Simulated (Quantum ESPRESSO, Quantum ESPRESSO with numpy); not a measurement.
# Sr2SeS (invented, CuAu-ordered zincblende type): polar coupling, polarons and model mobilities

Estimate the carrier mobilities of Sr2SeS (invented, CuAu-ordered zincblende type) from masses, dielectric constants, phonons and deformation potentials. The cell was relaxed beforehand at this level; its volume lies 14.1 % under that of the starting entry.

Main program and level: Quantum ESPRESSO 7.5; DFT LDA, scalar-relativistic, plane waves, GBRV ultrasoft pseudopotentials.

## Step 1: Set-up

The structure is tetragonal, space group P-4m2 (No. 115). Conventional cell: a = 4.696 Å, b = 4.696 Å, c = 6.644 Å, α = 90.00°, β = 90.00°, γ = 90.00°. Nearest to S lie 4 Sr at 2.83 Å. Se has 4 Sr at 2.92 Å nearest. Nearest to Sr lie 2 S at 2.83 Å and 2 Se at 2.92 Å. Farther neighbours and most contacts between anions are not listed.

## Step 2: Ground state

The self-consistent density of the unstrained cell, on which its band runs build.

File scf.in:

```
 &control
    calculation='scf',
    prefix='x',
    outdir='./tmp',
    pseudo_dir='./pseudo',
    tprnfor=.true.,
    tstress=.true.,
 /
 &system
    ibrav=0,
    nat=4,
    ntyp=3,
    ecutwfc=40.0,
    ecutrho=240.0,
    occupations='fixed',
    nbnd=18,
 /
 &electrons
    conv_thr=1.0d-12,
    mixing_beta=0.7,
    electron_maxstep=100,
 /
ATOMIC_SPECIES
 S      32.0600  S.upf
 Se     78.9710  Se.upf
 Sr     87.6200  Sr.upf
CELL_PARAMETERS angstrom
     4.695997704    0.000000000    0.000000000
     0.000000000    4.695997704    0.000000000
     0.000000000    0.000000000    6.643879119
ATOMIC_POSITIONS crystal
 S      0.000000000   0.000000000   0.000000000
 Se     0.500000000   0.500000000   0.500000000
 Sr     0.000000000   0.500000000   0.237916305
 Sr     0.500000000   0.000000000   0.762083695
K_POINTS automatic
 6 6 4 0 0 0
```

On the command line:

```
> OMP_NUM_THREADS=1 mpirun -n 4 pw.x -nk 4 -in scf.in > scf.out
```

What it wrote:

```text
Program PWSCF v.7.5

     This program is part of the open-source Quantum ESPRESSO suite
     for quantum simulation of materials; please cite
         "P. Giannozzi et al., J. Phys.:Condens. Matter 21 395502 (2009);
         "P. Giannozzi et al., J. Phys.:Condens. Matter 29 465901 (2017);
         "P. Giannozzi et al., J. Chem. Phys. 152 154105 (2020);
     in publications or presentations arising from this work. More details at

     Message from routine setup:
[...]
Computing stress (Cartesian axis) and pressure

     negative rho (up, down):  1.322E-01 0.000E+00
          total   stress  (Ry/bohr**3)                   (kbar)     P=       -0.15
  -0.00000074  -0.00000000   0.00000000           -0.11       -0.00        0.00
  -0.00000000  -0.00000074   0.00000000           -0.00       -0.11        0.00
   0.00000000   0.00000000  -0.00000164            0.00        0.00       -0.24

     Writing all to output data dir ./tmp/x.save/ :
     XML data file, charge density, pseudopotentials, collected wavefunctions

   JOB DONE.
[key lines of the parts left out:]
!    total energy              =    -208.22891858 Ry
convergence has been achieved in  15 iterations
```

Run time: 28 s. Hardware: 4 MPI ranks of Arm Neoverse V1, shared host; peak memory 0.14 GiB; 1.9 min of CPU time.

Numbers from this step:

```yaml
free_energy: -2833.0988 eV
energy_per_atom: -708.2747 eV
volume_per_atom: 36.63 Å³
pressure: -0.01533 GPa
gap_on_the_ground_state_mesh: 2.596 eV
```

At this level the gap is 2.60 eV on the k-mesh of the self-consistent run, which can miss the band edges.

## Step 3: Curvature at the band edges

The curvature is taken from levels at small steps around each extremum, in 13 directions and at two step lengths.

File bands.in:

```
 &control
  verbosity = 'high'
    calculation='bands',
    prefix='x',
    outdir='./tmp',
    pseudo_dir='./pseudo',
 /
 &system
  nbnd = 26
    ibrav=0,
    nat=4,
    ntyp=3,
    ecutwfc=40.0,
    ecutrho=240.0,
    occupations='fixed',
 /
 &electrons
  diago_full_acc = .true.
  diago_thr_init = 1.0d-9
    conv_thr=1.0d-12,
    mixing_beta=0.7,
    electron_maxstep=100,
 /
ATOMIC_SPECIES
 S      32.0600  S.upf
 Se     78.9710  Se.upf
 Sr     87.6200  Sr.upf
CELL_PARAMETERS angstrom
     4.695997704    0.000000000    0.000000000
     0.000000000    4.695997704    0.000000000
     0.000000000    0.000000000    6.643879119
ATOMIC_POSITIONS crystal
 S      0.000000000   0.000000000   0.000000000
 Se     0.500000000   0.500000000   0.500000000
 Sr     0.000000000   0.500000000   0.237916305
 Sr     0.500000000   0.000000000   0.762083695
K_POINTS crystal
 212
   0.000000000  0.000000000  0.000000000 1
   0.005979130  0.000000000  0.000000000 1
   0.000000000  0.005979130  0.000000000 1
   0.000000000  0.000000000  0.008459250 1
   0.004227883  0.004227883  0.000000000 1
   0.004227883 -0.004227883  0.000000000 1
   0.004227883  0.000000000  0.005981593 1
   0.004227883  0.000000000 -0.005981593 1
      [... 204 more points cut here ...]
```

On the command line:

```
> OMP_NUM_THREADS=1 mpirun -n 4 pw.x -nk 4 -in bands.in > bands.out
```

What it wrote:

```text
[banner, memory and clock lines left out]
Program PWSCF v.7.5

     Atomic positions and unit cell read from directory:
     ./tmp/x.save/

     Message from routine setup:
     using ibrav=0 with symmetry is DISCOURAGED, use correct ibrav instead

     G-vector sticks info

     bravais-lattice index     =            0
     lattice parameter (alat)  =       8.8741  a.u.
     unit-cell volume          =     988.7217 (a.u.)^3
     number of atoms/cell      =            4
     number of atomic types    =            3
     number of electrons       =        32.00
[...]
k = 0.0060 0.0000 0.0000 (  4185 PWs)   bands (ev):

[...]
k = 0.0000 0.0060 0.0000 (  4185 PWs)   bands (ev):

[...]
k = 0.0000 0.0000 0.0060 (  4185 PWs)   bands (ev):

[...]
10.7349  10.7715

     [... levels at further points cut ...]
          k =-0.4655-0.5345-0.0345 (  4214 PWs)   bands (ev):

[...]
-7.0893  -6.7072   1.4964   1.5056   2.7478   2.8043   2.8093   2.8489
     6.1322   6.3146   7.8148   7.8481   9.4808   9.6598   9.6842   9.8936
     9.9458  10.0740

     XML data file, pseudopotentials, collected wavefunctions
```

Run time: 2 min. Hardware: 4 MPI ranks; peak memory 0.1 GiB; 7.9 min of CPU time.

Numbers from this step:

| Quantity | Value |
| --- | --- |
| gap | 2.596 eV |
| least direct gap at the extrema | 2.596 eV |

Principal masses from central differences at 0.008 and 0.03 1/Å; none where several bands meet, where no mass tensor could be fitted or where the gap at the point is too small for a parabola; 0.04 and 0.08 1/Å away from Γ, extrapolated to zero step, since the plane-wave count jumps with k. Band extrema:

```csv
band,point,k1,k2,k3,valleys in the zone,degeneracy,E - E_VBM (eV),direct gap there (eV),m1 (m_e),m2 (m_e),m3 (m_e),DOS mass of one valley (m_e),conductivity mass (m_e),non-parabolicity (1/eV)
conduction,Γ,0,0,0,1,1,2.596,2.596,0.313,0.336,0.336,0.328,0.328,-
conduction,M,-0.5,-0.5,0,1,1,3.24,3.264,2.49,2.49,3.48,2.78,2.75,-
valence,Γ,0,0,0,1,2,0,2.596,-,-,-,-,-,-
valence,M,-0.5,-0.5,0,1,1,-0.0246,3.264,1.55,1.55,60.8,5.27,2.3,-
```

The refined gap is 2.596 eV, within a few meV of the value on the ground-state mesh.

## Step 4: Deformation potentials

Levels of different cells share no zero. Differences between bands need none; single edges are taken against the potential at the nuclei and a deep semicore band.

This step: DFT LDA, scalar-relativistic, plane waves, GBRV ultrasoft pseudopotentials (Quantum ESPRESSO with numpy post-processing).

Numbers from this step:

```yaml
modulus_for_uniform_scaling_voigt: 35.1 GPa
conduction_volume_potential: 1.366 eV, from the deepest semicore band
valence_volume_potential: 3.258 eV, from the deepest semicore band
longitudinal_constants: 43.6, 43.6, 36.6 GPa, along x, y and z of the run's Cartesian frame, ions relaxed
effective_acoustic_potentials: 1.37, 3.88 eV, electrons and holes, as the scattering model takes them: the volume part, with a shear part where a uniaxial potential or b and d were obtained; below cubic symmetry the r.m.s. over the strain directions that were run, each counted once
bulk_modulus: 35.1 GPa
volume_deformation_potential_of_the_gap: -1.892 eV, dE_gap/dlnV
pressure_coefficient_of_the_gap: 54.9 meV/GPa
```

Central differences at +-0.01; hydro per unit volume strain; mean over a degenerate set; potential at the nuclei: smooth potential under a Gaussian of 0.2 Å, mean over atoms; neither reference gives absolute potentials. Deformation, by row:

```csv
strain,band,point,kx (Å⁻¹),ky (Å⁻¹),kz (Å⁻¹),"dE/d(strain), from the electrostatic potential at the nuclei (eV)",the same from the deepest semicore band (eV),lowest branch less the mean (eV),highest branch less the mean (eV)
hydro,conduction,Γ,0,0,0,0.291,1.366,-,-
hydro,conduction,M,-0.669,-0.669,0,2.313,3.388,-,-
hydro,valence,Γ,0,0,0,2.183,3.258,0,0
xx,conduction,Γ,0,0,0,0.362,1.446,-,-
xx,conduction,M,-0.669,-0.669,0,1.984,3.068,-,-
xx,valence,Γ,0,0,0,1.509,2.593,-1.669,1.669
zz,conduction,Γ,0,0,0,0.21,1.285,-,-
zz,conduction,M,-0.669,-0.669,0,3.047,4.121,-,-
zz,valence,Γ,0,0,0,3.458,4.533,0,0
```

One per cent more volume, by uniform scaling, moves the gap of 2.60 eV by -19 meV.

## Step 5: Zone-centre phonons and dielectric response

Polar scattering is set by the two dielectric constants and the longitudinal optical modes, which linear response at the zone centre gives.

This step: DFT LDA, scalar-relativistic, plane waves, GBRV ultrasoft pseudopotentials (Quantum ESPRESSO 7.5).

File ph.in:

```
phonons
 &inputph
    prefix='x',
    outdir='./tmp',
    fildyn='g.dyn',
    tr2_ph=1.0d-16,
    epsil=.true.,
 /
0.000000000 0.000000000 0.000000000
```

scf.in is that of step 2.

On the command line:

```
> OMP_NUM_THREADS=1 mpirun -n 4 ph.x -nk 4 -in ph.in > ph.out
```

What it wrote:

```text
[banner, memory and clock lines left out]
Program PHONON v.7.5

     ./tmp/x.save/

     IMPORTANT: XC functional enforced from input :
     Exchange-correlation= PZ
                           (   1   1   0   0   0   0   0)
     Any further DFT definition will be discarded
     Please, verify this is what you really want

     G-vector sticks info

     Check: negative core charge=   -0.000003

     negative rho (up, down):  1.322E-01 0.000E+00
     Reading collected, re-writing distributed wavefunctions in ./tmp/

     Number and degeneracy of irreps per q-point
[...]
**************************************************************************

     Mode symmetry, D_2d (-42m) point group:

     freq (   1-   1) =         -7.0  [cm-1]   --> B_2  X_3  W_2   I+R
     freq (   2-   3) =         -4.2  [cm-1]   --> E    X_5  W_3   I+R
     freq (   4-   5) =         56.2  [cm-1]   --> E    X_5  W_3   I+R
     freq (   6-   6) =        154.0  [cm-1]   --> A_1  X_1  W_1   R
     freq (   7-   7) =        160.3  [cm-1]   --> B_2  X_3  W_2   I+R
     freq (   8-   9) =        166.0  [cm-1]   --> E    X_5  W_3   I+R
     freq (  10-  11) =        224.3  [cm-1]   --> E    X_5  W_3   I+R
     freq (  12-  12) =        225.5  [cm-1]   --> B_2  X_3  W_2   I+R
```

The job ended after 13 min (4 MPI ranks; peak memory 0.14 GiB).

ε∞:

```
3.79 0.00 0.00
0.00 3.79 0.00
0.00 0.00 3.81
```

Born charge (rows field, columns displacement), before the sum rule (e), principal values of the symmetric part by kind of site:

```csv
atom,atoms with these values,low,middle,high,mean
S1,1,-2.01,-2.01,-1.96,-1.99
Se2,1,-1.94,-1.87,-1.87,-1.90
Sr3,2,1.90,1.95,1.98,1.94
```

In full for Se2:

```
-1.87  0.00  0.00
 0.00 -1.87  0.00
 0.00  0.00 -1.94
```

Normalised displacements of the dynamical-matrix file; no sum rule. The modes at Γ (shares of kinetic energy by element, %) (negative means imaginary):

```csv
mode,frequency (cm⁻¹),symmetry,S %,Se %,Sr %
1,-7.0,B_2 X_3 W_2 I+R,11,28,61
2,-4.2,E X_5 W_3 I+R,11,28,61
3,-4.2,E X_5 W_3 I+R,11,28,61
4,56.2,E X_5 W_3 I+R,15,23,62
5,56.2,E X_5 W_3 I+R,15,23,62
6,154.0,A_1 X_1 W_1 R,0,0,100
7,160.3,B_2 X_3 W_2 I+R,4,72,24
8,166.0,E X_5 W_3 I+R,0,49,51
9,166.0,E X_5 W_3 I+R,0,49,51
10,224.3,E X_5 W_3 I+R,74,0,26
11,224.3,E X_5 W_3 I+R,74,0,26
12,225.5,B_2 X_3 W_2 I+R,85,0,15
```

Displacements in mode 5 (56.2 cm⁻¹), the largest set to 1:
```
S1   0.97 -0.13  0.00
Se2 -0.77  0.10  0.00
Sr3 -0.65 -0.13  0.00
Sr4  1.00  0.09  0.00
```

Displacements in mode 10 (224.3 cm⁻¹), the largest set to 1:
```
S1  -0.39 -1.00  0.00
Se2 -0.01 -0.03  0.00
Sr3  0.01  0.36  0.00
Sr4  0.14  0.04  0.00
```

The principal values of the ε∞ are 3.79, 3.79 and 3.81. Mean Born charge (rows field, columns displacement), before the sum rule: S1 -1.99, Se2 -1.90, Sr3 1.94 e.

## Step 6: Modes, infrared intensities and the static constant

The dynamical matrix is diagonalised with the sum rule, and the modes' dipoles give the ionic part of the static constant.

File dynmat.in:

```
 &input
    fildyn='g.dyn',
    asr='simple',
    fileig='dynmat.eig',
    lperm=.true.,
 /
```

On the command line:

```
> dynmat.x -in dynmat.in > dynmat.out
```

What it wrote:

```text
[banner, memory and clock lines left out]
Program DYNMAT v.7.5

     Reading Dynamical Matrix from file g.dyn
     ...Force constants read
     ...epsilon and Z* read
     A direction for q was not specified:TO-LO splitting will be absent

     Polarizability (A^3 units)
     multiply by 0.517313 for Clausius-Mossotti correction
        32.586161   -0.000000    0.000000
        -0.000000   32.586161    0.000000
         0.000000    0.000000   32.736502

     IR activities are in (D/A)^2/amu units

# mode   [cm-1]    [THz]      IR
    1      0.00    0.0000    0.0000
[...]
freq (    8) =       4.977900 [THz] =     166.044861 [cm-1]
[...]
freq (    9) =       4.977900 [THz] =     166.044861 [cm-1]
[...]
freq (   10) =       6.727218 [THz] =     224.395848 [cm-1]
[...]
freq (   11) =       6.727218 [THz] =     224.395848 [cm-1]
[...]
freq (   12) =       6.764281 [THz] =     225.632142 [cm-1]
[...]
(  0.000000   0.000000    -0.000000   0.000000     0.172747   0.000000   )
 (  0.000000   0.000000    -0.000000   0.000000     0.172747   0.000000   )
 **************************************************************************
```

Wall time 0.45 s (1 thread); peak memory 0.13 GiB.

Unit eigenvectors of the mass-weighted matrix after the sum rule; no LO-TO term. The modes at Γ (shares of kinetic energy by element, %):

```csv
mode,frequency (cm⁻¹),symmetry,S %,Se %,Sr %
1,0.0,B_2 X_3 W_2 I+R,11,28,61
2,0.0,E X_5 W_3 I+R,11,28,61
3,0.0,E X_5 W_3 I+R,11,28,61
4,56.3,E X_5 W_3 I+R,15,24,62
5,56.3,E X_5 W_3 I+R,15,24,62
6,154.2,A_1 X_1 W_1 R,0,0,100
7,160.4,B_2 X_3 W_2 I+R,4,72,24
8,166.0,E X_5 W_3 I+R,0,49,51
9,166.0,E X_5 W_3 I+R,0,49,51
10,224.4,E X_5 W_3 I+R,74,0,26
11,224.4,E X_5 W_3 I+R,74,0,26
12,225.6,B_2 X_3 W_2 I+R,85,0,15
```

Each mode apart, no LO-TO term. Infrared lines, with heights relative to the strongest:

```csv
position (cm⁻¹),lines merged,label,"IR intensity, relative"
56,2,E X_5 W_3 I+R,0.2
154,1,A_1 X_1 W_1 R,0.0
160,1,B_2 X_3 W_2 I+R,19
166,2,E X_5 W_3 I+R,37
224,2,E X_5 W_3 I+R,100
226,1,B_2 X_3 W_2 I+R,49
```

ε₀ (ions relaxed, fixed cell):

```
5.91 0.00 0.00
0.00 5.91 0.00
0.00 0.00 5.94
```

The highest mode in this list at Γ, 225.6 cm⁻¹, is mostly motion of S (85 % of the kinetic energy). The strongest infrared line lies at 224 cm⁻¹ (E X_5 W_3 I+R), followed by 226 (B_2 X_3 W_2 I+R) and 166 (E X_5 W_3 I+R).

(Part 1 of 2 ends here.)

[Launcher and loader lines and one remark on files are left out of these logs.]

[Logs are printed without paths, hosts, clocks, repeated set-up lines and the standing remarks that a program may print on its own settings, such as how far it seeks lower states.]

[Hosts, paths, dates, database ids (printed as entryN), source tags and the programs' standing remarks are cut or masked in the printed files.]
